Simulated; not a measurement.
# 1T-PbCl2 bilayer (AA) in a perpendicular field

What dipole does a perpendicular field induce in the 1T-PbCl2 bilayer (AA), and does the gap follow? A positive field points along +c.

Program: an electronic-structure code. Level of theory: plane-wave DFT, PBE-D3(BJ), built-in PAW. Results are calculated unless marked as measured.

Report form: the programs' logs are mostly left out.

**1. The structure**

The cell holds 6 atoms: 4 Cl and 2 Pb. Cell: a = 3.375 Å, b = 3.375 Å, c = 48.789 Å, α = 90.0°, β = 90.0°, γ = 120.0°. Regions: layer 1: 1T-PbCl2, 3 atoms (2 Cl and 1 Pb); layer 2: 1T-PbCl2, 3 atoms (2 Cl and 1 Pb). Vacuum lies along c.

**2. Relaxing the slab**

The starting cell is a guess, so the in-plane lattice and the atoms are relaxed first, with the slab cut off from its images along the normal.

Input file input.yaml:

```yaml
crystal:
  lattice:
    - [3.374642, 0.0, 0.0]
    - [-1.687321, 2.9225257007, 0.0]
    - [0.0, 0.0, 48.7886225744]
  atoms:
    - { symbol: Cl, position: [0.6666666667, 0.3333333333, 0.4089068096] }
    - { symbol: Pb, position: [0.0, 0.0, 0.4385685538] }
    - { symbol: Cl, position: [0.3333333333, 0.6666666667, 0.468230298] }
    - { symbol: Cl, position: [0.6666666667, 0.3333333333, 0.531769702] }
    - { symbol: Pb, position: [0.0, 0.0, 0.5614314462] }
    - { symbol: Cl, position: [0.3333333333, 0.6666666667, 0.5910931904] }
  periodic: [true, true, false]
kpoints:
  mp_grid: { grid: [12, 12, 1] }
hamiltonian:
  xc: pbe
  dispersion: d3bj
scf:
  occupations: { method: fermi_dirac, width: 0.05 }
  convergence: { dr2_threshold: 1.0e-09 }
relax:
  f_tol: 0.004
  max_steps: 90
  cell: {}
output:
  write_potential: true
  write_density: true
  volumetric_format: npy
```

Started as:

```console
$ dft run input.yaml --threads 2 --pin off --max-ram 3072MiB --backend cpu --events-out ev --progress --plain --runs-dir out
```

Wall time 7.1 min (2 threads of Arm Neoverse N1, shared host); peak memory 1.1 GiB.

Step by step:

| step | energy less that of the first step (eV) | largest force component (eV/Å) | volume (Å³) |
| --- | --- | --- | --- |
| 1 | 0.0000 | 7.4116 | 481.18 |
| 2 | -5.9432 | 3.7413 | 503.81 |
| 3 | -8.7664 | 1.3765 | 545.01 |
| 4 | -9.8689 | 0.4966 | 597.01 |
| 5 | -10.4066 | 0.0759 | 651.34 |
| 6 | -10.6255 | 0.0685 | 706.76 |
| 7 | -10.6435 | 0.0591 | 728.90 |
| 8 | -10.6449 | 0.0255 | 727.79 |
| 9 | -10.6452 | 0.0023 | 727.76 |
| 10 | -10.6452 | 0.0004 | 727.94 |
| 11* | -10.7862 | 0.0008 | 727.94 |
| 12 | -10.8502 | 0.0148 | 761.33 |
| 13 | -10.8712 | 0.0051 | 794.26 |
| 14 | -10.8712 | 0.0011 | 796.24 |
| 15* | -10.8724 | 0.0011 | 796.24 |

Relaxation steps marked * repeat the geometry before them on a plane-wave basis chosen anew for their cell, so energy and pressure can jump there.

The run keeps the 12 symmetry operations that it works with, so distortions that break them were not tested.

| cell as run | before | after | change |
| --- | --- | --- | --- |
| a (Å) | 3.375 | 4.341 | +28.6 % |
| b (Å) | 3.375 | 4.341 | +28.6 % |

The atoms that moved most (Å, along periodic axes as changes of fractional coordinates times the final cell, across vacuum about the mean position):

| atom | dx | dy | dz | length |
| --- | --- | --- | --- | --- |
| Cl4 | 0.000 | 0.000 | -0.182 | 0.182 |
| Cl3 | 0.000 | 0.000 | 0.182 | 0.182 |
| Pb5 | 0.000 | 0.000 | -0.130 | 0.130 |
| Pb2 | 0.000 | 0.000 | 0.130 | 0.130 |
| Cl1 | 0.000 | 0.000 | 0.067 | 0.067 |
| Cl6 | 0.000 | 0.000 | -0.067 | 0.067 |

Final coordinates:

```xyz
6
Lattice="4.3411 0.0000 0.0000 -2.1705 3.7595 0.0000 0.0000 0.0000 48.7886" Properties=species:S:1:pos:R:3
Cl    2.1705    1.2532   20.0173
Pb    0.0000    0.0000   21.5270
Cl    0.0000    2.5063   23.0263
Cl    2.1705    1.2532   25.7624
Pb    0.0000    0.0000   27.2616
Cl    0.0000    2.5063   28.7713
```

This step gave:

```
gap on the k-mesh : 2.925 eV
```

The lattice constant a goes from 3.375 to 4.341 Å.

**3. Atoms held, field 0, start network**

A sawtooth potential applies the field, turning back in the middle of the vacuum. With the dipole correction the typed value is the field outside the slab. The induced dipole is small, so the SCF threshold is tight.

The cell differs from the one that the last finished run ended in (c 48.789 → 26.754 Å).

Input file input.yaml:

```yaml
crystal:
  lattice:
    - [4.3410884479, 0.0, 0.0]
    - [-2.1705442239, 3.7594928759, 0.0]
    - [0.0, 0.0, 26.7539950025]
  atoms:
    - { symbol: Cl, position: [0.6666666667, 0.3333333333, 0.3363983584] }
    - { symbol: Pb, position: [0.0, 0.0, 0.3928285162] }
    - { symbol: Cl, position: [0.3333333333, 0.6666666667, 0.4488653872] }
    - { symbol: Cl, position: [0.6666666667, 0.3333333333, 0.5511346128] }
    - { symbol: Pb, position: [0.0, 0.0, 0.6071714838] }
    - { symbol: Cl, position: [0.3333333333, 0.6666666667, 0.6636016416] }
kpoints:
  mp_grid: { grid: [18, 18, 1] }
  band_path:
    path: [[0, 0, 0], [0.5, 0, 0], [0.33333333, 0.33333333, 0], [0, 0, 0]]
    npoints: 16
hamiltonian:
  xc: pbe
  dispersion: d3bj
scf:
  occupations: { method: fermi_dirac, width: 0.02585 }
  convergence: { dr2_threshold: 1.0e-10 }
efield:
  axis: 3
  dipole_correction: true
  ramp_position: 0.97
  ramp_width: 0.06
  amplitude: 0
output:
  dos: { projected: true, e_range: [-6, 5] }
  write_potential: true
  write_density: true
  volumetric_format: npy
  elf: true
```

Wall time 93 s (2 threads); peak memory 0.94 GiB; 3.1 min of CPU time.

This step gave:

```
dipole along the normal            : -3.27e-6 e·Å
gap along the path                 : 2.925 eV
smallest direct gap along the path : 3.301 eV
ionisation energy, upper face      : 7.238 eV
electron affinity, upper face      : 4.313 eV
gap, the smaller of path and mesh  : 2.925 eV
```

Running mean over a fixed 2.5 Å (it still follows the layers) of the planar mean; the ramp of the sawtooth is left out. Electron's electrostatic potential energy less the Fermi level against z:

z (Å), electron's electrostatic potential energy less the Fermi level (eV) and a bar from the least value:
```
      3.5       5.75 ##############################
      4.0       5.75 ##############################
      4.5       5.75 ##############################
      5.0       5.75 ##############################
      5.5       5.75 ##############################
      6.0       5.74 ##############################
      6.5       5.70 ##############################
      7.0       5.45 #############################
      7.5       4.42 ##########################
      8.0       2.72 #####################
      8.5       1.02 ################
      9.0      -1.07 ##########
      9.5      -3.24 ####
     10.0      -4.39 
     10.5      -4.44 
     11.0      -4.45 
     11.5      -3.34 ###
     12.0      -1.20 ##########
     12.5       0.80 ###############
     13.0       1.95 ###################
     13.5       2.20 ####################
     14.0       1.50 ##################
     14.5      -0.11 #############
     15.0      -2.30 ######
     15.5      -4.08 #
     16.0      -4.47 
     16.5      -4.46 
     17.0      -4.02 #
     17.5      -2.21 #######
     18.0       0.02 #############
     18.5       1.86 ###################
     19.0       3.59 ########################
     19.5       5.06 ############################
     20.0       5.62 ##############################
     20.5       5.73 ##############################
     21.0       5.75 ##############################
     21.5       5.75 ##############################
     22.0       5.75 ##############################
     22.5       5.75 ##############################
     23.0       5.75 ##############################
     23.5       5.75 ##############################
```

The density of states has structure finer than the step of the table below, so its rows give means over 0.25 eV, whole bins alone (the curve runs from -6 to 3.02 eV). Peaks (eV: height): -3.460: 15.7, -2.830: 42.5, -2.660: 18.8, -1.860: 18.6, -1.700: 32.0, 2.490: 7.43.

Table of density of states by energy, zero at the Fermi level of the run, which the smearing sets inside the gap; means over each step:

| energy (eV) | density of states (states/eV a cell) |
| --- | --- |
| -4.75 | 0 |
| -4.50 | 3.18 |
| -4.25 | 6.81 |
| -4.00 | 7.77 |
| -3.75 | 8.43 |
| -3.50 | 9.51 |
| -3.25 | 8.53 |
| -3.00 | 7.51 |
| -2.75 | 18.2 |
| -2.50 | 9.32 |
| -2.25 | 0.266 |
| -2.00 | 2.90 |
| -1.75 | 12.8 |
| -1.50 | 1.16 |
| -1.25 | 0 |
| -1.00 | 0 |
| -0.75 | 0 |
| -0.50 | 0 |
| -0.25 | 0 |
| 0.00 | 0 |
| 0.25 | 0 |
| 0.50 | 0 |
| 0.75 | 0 |
| 1.00 | 0 |
| 1.25 | 0 |
| 1.50 | 0.233 |
| 1.75 | 0.777 |
| 2.00 | 1.09 |
| 2.25 | 2.72 |
| 2.50 | 5.01 |
| 2.75 | 2.92 |

Projected DOS per atom over height of the atomic layer and energy from the Fermi level. Layers: Cl Pb Cl Cl Pb Cl from below.

Values in states/eV, 22 rows by 6 columns, each cell a mean:
```
0.17 1.34 0.17 0.17 1.34 0.17
0.18 1.66 0.18 0.18 1.66 0.18
0.03 0.46 0.04 0.04 0.46 0.03
0.01 0.17 0.01 0.01 0.17 0.01
0.00 0.00 0.00 0.00 0.00 0.00
0.00 0.00 0.00 0.00 0.00 0.00
0.00 0.00 0.00 0.00 0.00 0.00
0.00 0.00 0.00 0.00 0.00 0.00
0.00 0.00 0.00 0.00 0.00 0.00
0.00 0.00 0.00 0.00 0.00 0.00
0.01 0.01 0.01 0.01 0.01 0.01
1.68 0.77 1.81 1.81 0.77 1.68
0.28 0.09 0.19 0.19 0.09 0.28
2.36 0.05 2.62 2.62 0.05 2.36
3.47 0.14 2.40 2.40 0.14 3.47
1.99 0.52 2.13 2.13 0.52 1.99
1.55 0.69 1.80 1.80 0.69 1.55
1.29 0.78 1.48 1.48 0.78 1.29
0.30 0.25 0.46 0.46 0.25 0.30
0.00 0.00 0.00 0.00 0.00 0.00
0.00 0.00 0.00 0.00 0.00 0.00
0.00 0.00 0.00 0.00 0.00 0.00
```
Columns: height of the atomic layer (Å) from 9 to 17.8 (not evenly spaced); rows upwards: energy from the Fermi level (eV) from -5.96 to 2.95.

Electronic bands along the path, in eV, zero at the Fermi level of the run, which the smearing sets inside the gap:

| point | band 25 | band 26 | band 27 | band 28 | band 29 | band 30 | band 31 | band 32 |
| --- | --- | --- | --- | --- | --- | --- | --- | --- |
| Γ | -2.80 | -2.54 | -2.32 | -1.86 | 1.44 | 1.60 | 3.23 | 3.23 |
| halfway | -2.68 | -2.47 | -1.92 | -1.72 | 2.18 | 2.37 | 3.14 | 3.34 |
| M | -2.67 | -2.67 | -1.87 | -1.84 | 2.39 | 2.42 | 3.93 | 3.98 |
| halfway | -2.63 | -2.52 | -1.74 | -1.66 | 2.80 | 2.87 | 3.77 | 3.86 |
| K | -2.53 | -2.53 | -1.70 | -1.49 | 3.43 | 3.43 | 3.64 | 3.64 |
| halfway | -2.63 | -2.45 | -1.78 | -1.72 | 2.56 | 2.74 | 2.87 | 3.16 |
| Γ | -2.80 | -2.54 | -2.32 | -1.86 | 1.44 | 1.60 | 3.23 | 3.23 |

Electrostatic potential energy in the ca plane at fractional y = 0.000, with atoms of Pb within 0.2 Å of it. With pseudopotentials it is smooth inside the atoms' cores, unlike the true potential.

Ten even steps from '0' (-41 eV) to '9' (4 eV), each cell a mean:
```
99999999999999999999872011048999999986101005
99999999999999999999985100278999999998500037
99999999999999999999998766789999999998865678
99999999999999999999999888899999999999988899
99999999999999999999999999999999999999999999
99999999999999999999999999999999999999999999
99999999999999999999999999999999999999999999
99999999999999999999998878889999999999887889
99999999999999999999987422588999999998732368
99999999999999999999983000058999999987200016
99999999999999999999871032038999999986003105
```
Columns run along c (16.0 Å, from fractional 0.07 to 0.66 of the cell; values clipped at the 3rd and 97th percentile), rows up along a (4.3 Å). Atoms in or near the plane, at fractional coordinates: Pb at (0.39, 0.00), Pb at (0.61, 0.00).

Valence density in the ca plane at fractional y = 0.000, with atoms of Pb within 0.2 Å of it. It is the smooth field of the valence electrons, not physical close to the nuclei.

Values in units of 1e0 e/Å³, 6 rows by 16 columns, each cell a mean:
```
0.0 0.0 0.0 0.0 0.0 0.0 0.0 0.1 2.6 2.8 0.1 0.0 0.0 0.3 3.7 1.6
0.0 0.0 0.0 0.0 0.0 0.0 0.0 0.1 0.3 0.3 0.1 0.0 0.0 0.1 0.4 0.2
0.0 0.0 0.0 0.0 0.0 0.0 0.0 0.2 0.1 0.1 0.2 0.1 0.1 0.2 0.1 0.1
0.0 0.0 0.0 0.0 0.0 0.0 0.0 0.1 0.1 0.1 0.1 0.1 0.1 0.1 0.1 0.1
0.0 0.0 0.0 0.0 0.0 0.0 0.0 0.1 0.6 0.6 0.1 0.0 0.0 0.1 0.8 0.4
0.0 0.0 0.0 0.0 0.0 0.0 0.0 0.1 3.5 3.9 0.1 0.0 0.0 0.3 5.2 2.2
```
Columns run along c (16.0 Å, from fractional 0.07 to 0.66 of the cell), rows up along a (4.3 Å). Atoms in or near the plane, at fractional coordinates: Pb at (0.39, 0.00), Pb at (0.61, 0.00).

ELF in the ca plane at fractional y = 0.000, with atoms of Pb within 0.2 Å of it. It is the smooth field of the valence electrons, not physical close to the nuclei.

Values, 6 rows by 16 columns, each cell a mean:
```
0.00 0.00 0.00 0.00 0.00 0.00 0.01 0.15 0.31 0.30 0.17 0.01 0.02 0.25 0.25 0.34
0.00 0.00 0.00 0.00 0.00 0.02 0.16 0.22 0.24 0.25 0.21 0.08 0.12 0.20 0.28 0.22
0.00 0.00 0.00 0.00 0.00 0.07 0.42 0.63 0.19 0.17 0.61 0.21 0.33 0.56 0.11 0.29
0.00 0.00 0.00 0.00 0.00 0.05 0.37 0.54 0.17 0.15 0.52 0.18 0.29 0.47 0.11 0.24
0.00 0.00 0.00 0.00 0.00 0.01 0.09 0.14 0.31 0.32 0.14 0.05 0.07 0.17 0.35 0.27
0.00 0.00 0.00 0.00 0.00 0.00 0.01 0.18 0.26 0.24 0.20 0.01 0.01 0.29 0.16 0.32
```
Columns run along c (16.0 Å, from fractional 0.07 to 0.66 of the cell), rows up along a (4.3 Å). Atoms in or near the plane, at fractional coordinates: Pb at (0.39, 0.00), Pb at (0.61, 0.00).

The gap is 2.93 eV, with the valence edge 7.24 eV and the conduction edge 4.31 eV under the upper vacuum level. Spin-orbit coupling, left out in this run, matters for the bands of elements this heavy.

**4. Atoms held, field 0.1 V/Å**

Changes to input.yaml since step 3:

```diff
@@ -26,7 +26,6 @@
   dipole_correction: true
-  ramp_position: 0.97
-  ramp_width: 0.06
-  amplitude: 0
+  ramp_position: 0.9522
+  ramp_width: 0.0957
+  amplitude: 0.1
 output:
-  dos: { projected: true, e_range: [-6, 5] }
   write_potential: true
@@ -34,2 +33 @@
   volumetric_format: npy
-  elf: true
```

It took 97 s on 2 threads; peak memory 0.93 GiB.

The dipole is 0.0715 e·Å, and the gap 2.851 eV.

**5. Single point, field -0.1 V/Å**

Changes to input.yaml since step 4:

```diff
@@ -28,3 +28,3 @@
   ramp_width: 0.0957
-  amplitude: 0.1
+  amplitude: -0.1
 output:
```

Elapsed: 96 s, on 2 threads; peak memory 0.91 GiB.

The dipole is -0.0715 e·Å, and the gap 2.851 eV.

**6. Atoms held, field 0.2 V/Å**

Changes to input.yaml since step 5:

```diff
@@ -28,3 +28,3 @@
   ramp_width: 0.0957
-  amplitude: -0.1
+  amplitude: 0.2
 output:
```

Wall time 97 s (2 threads); peak memory 0.92 GiB.

The dipole is 0.143 e·Å, and the gap 2.703 eV.

**7. Atoms held, field 0.3 V/Å**

Changes to input.yaml since step 6:

```diff
@@ -26,5 +26,5 @@
   dipole_correction: true
-  ramp_position: 0.9522
-  ramp_width: 0.0957
-  amplitude: 0.2
+  ramp_position: 0.9495
+  ramp_width: 0.1011
+  amplitude: 0.3
 output:
```

Wall time 97 s (2 threads); peak memory 0.92 GiB.

The dipole is 0.215 e·Å, and the gap 2.534 eV.

**8. Response, atoms held**

This step: plane-wave DFT, PBE-D3(BJ), built-in PAW; response to a field along the normal, atoms held.

The dipoles give the slope, and the difference of two potentials shows where the field is screened.

This step gave:

| Quantity | Value |
| --- | --- |
| equivalent conductor thickness p/(ε₀AE) | 7.932 Å |
| distance between the outer atoms | 8.754 Å |

The dipole of the cell by applied field:

| applied field (V/Å) | dipole of the cell (e·Å) |
| --- | --- |
| -0.100 | -0.0715 |
| 0.000 | -3.3e-6 |
| 0.100 | 0.0715 |
| 0.200 | 0.143 |
| 0.300 | 0.215 |

Local field over the applied field, running mean. From the potentials at -0.1 and 0.1 V/Å; running mean over 2.8 Å. Local field over applied field against z:

z (Å), local field over applied field and a bar from the least value:
```
      4.5      1.000 ##############################
      5.0      0.998 ##############################
      5.5      0.995 ##############################
      6.0      0.983 #############################
      6.5      0.949 ############################
      7.0      0.875 ##########################
      7.5      0.761 #####################
      8.0      0.623 ################
      8.5      0.477 ###########
      9.0      0.344 ######
      9.5      0.241 ###
     10.0      0.182 #
     10.5      0.164 
     11.0      0.183 #
     11.5      0.240 ###
     12.0      0.324 ######
     12.5      0.407 #########
     13.0      0.458 ###########
     13.5      0.468 ###########
     14.0      0.438 ##########
     14.5      0.368 #######
     15.0      0.280 ####
     15.5      0.207 ##
     16.0      0.169 
     16.5      0.167 
     17.0      0.206 ##
     17.5      0.287 ####
     18.0      0.406 #########
     18.5      0.549 ##############
     19.0      0.693 ###################
     19.5      0.821 ########################
     20.0      0.917 ###########################
     20.5      0.970 #############################
     21.0      0.990 ##############################
     21.5      0.997 ##############################
     22.0      0.999 ##############################
     22.5      1.000 ##############################
```

Electrons, planar mean, per unit field. The induced electron density by z:

| z (Å) | induced electron density (e/Å³ per V/Å) |
| --- | --- |
| 4.5 | 1.1e-6 |
| 5.0 | 4.1e-6 |
| 5.5 | 1.5e-5 |
| 6.0 | 5.6e-5 |
| 6.5 | 1.9e-4 |
| 7.0 | 5.7e-4 |
| 7.5 | 0.00151 |
| 8.0 | 0.00288 |
| 8.5 | 0.00237 |
| 9.0 | 0.00129 |
| 9.5 | 7.1e-4 |
| 10.0 | -2.5e-4 |
| 10.5 | -2.4e-5 |
| 11.0 | 2.3e-4 |
| 11.5 | -7.0e-4 |
| 12.0 | -0.00123 |
| 12.5 | -0.00206 |
| 13.0 | -0.00181 |
| 13.5 | 6.6e-4 |
| 14.0 | 0.00235 |
| 14.5 | 0.00167 |
| 15.0 | 9.1e-4 |
| 15.5 | 2.0e-4 |
| 16.0 | -2.4e-4 |
| 16.5 | 2.9e-4 |
| 17.0 | -1.5e-4 |
| 17.5 | -9.4e-4 |
| 18.0 | -0.00175 |
| 18.5 | -0.00298 |
| 19.0 | -0.00224 |
| 19.5 | -9.5e-4 |
| 20.0 | -3.3e-4 |
| 20.5 | -1.0e-4 |
| 21.0 | -3.0e-5 |
| 21.5 | -8.1e-6 |
| 22.0 | -2.1e-6 |
| 22.5 | -5.5e-7 |

The smaller of the gaps on the path and on the k-mesh, counted as 0 under 0.03 eV. Table of gap by applied field:

| applied field (V/Å) | gap (eV) |
| --- | --- |
| -0.100 | 2.85 |
| 0.000 | 2.93 |
| 0.100 | 2.85 |
| 0.200 | 2.70 |
| 0.300 | 2.53 |

By hand: between -0.1 and 0.1 V/Å the dipole changes by 0.1431 e·Å, a slope of 0.7154 e·Å²/V. A perfect conductor of thickness t has p = ε₀AEt, so t = 180.95 × 0.7154 / 16.320 = 7.93 Å (e/ε₀ = 180.95 V·Å, A in Å²).

The induced dipole is that of a conductor 7.93 Å thick.

**9. Outcome**

```json
{
  "gap without field": "2.93 eV",
  "ionisation energy, upper face": "7.24 eV",
  "electron affinity, upper face": "4.31 eV",
  "equivalent conductor thickness, atoms held": "7.93 Å"
}
```

What this shows: The induced dipole equals that of a perfect conductor 7.93 Å thick, while the outer atoms lie 8.75 Å apart; an out-of-plane ε follows only once a thickness t is chosen, by 1 − 1/ε = 7.93 Å / t. The gap goes from 2.93 eV to 2.53 eV at 0.3 V/Å. In a field the lowest empty level of a wide-gap layer can be a state in the vacuum, whose place depends on the cell. With the field reversed the gap is 2.85 eV at -0.1 V/Å. Semilocal functionals give gaps that are too small, and excitons are not included. Spin-orbit coupling is left out, which matters for the bands of elements this heavy.

[Logs are printed without paths, hosts, clocks, repeated set-up lines and the standing remarks that a program may print on its own settings, such as how far it seeks lower states.]

[Hosts, paths, dates, database ids (printed as entryN), source tags and the programs' standing remarks are cut or masked in the printed files.]

[Maps of the electrostatic potential energy from the program leave out the sawtooth potential of an applied field or a dipole correction, so their vacuum need not be flat; planar profiles and work functions include it.]
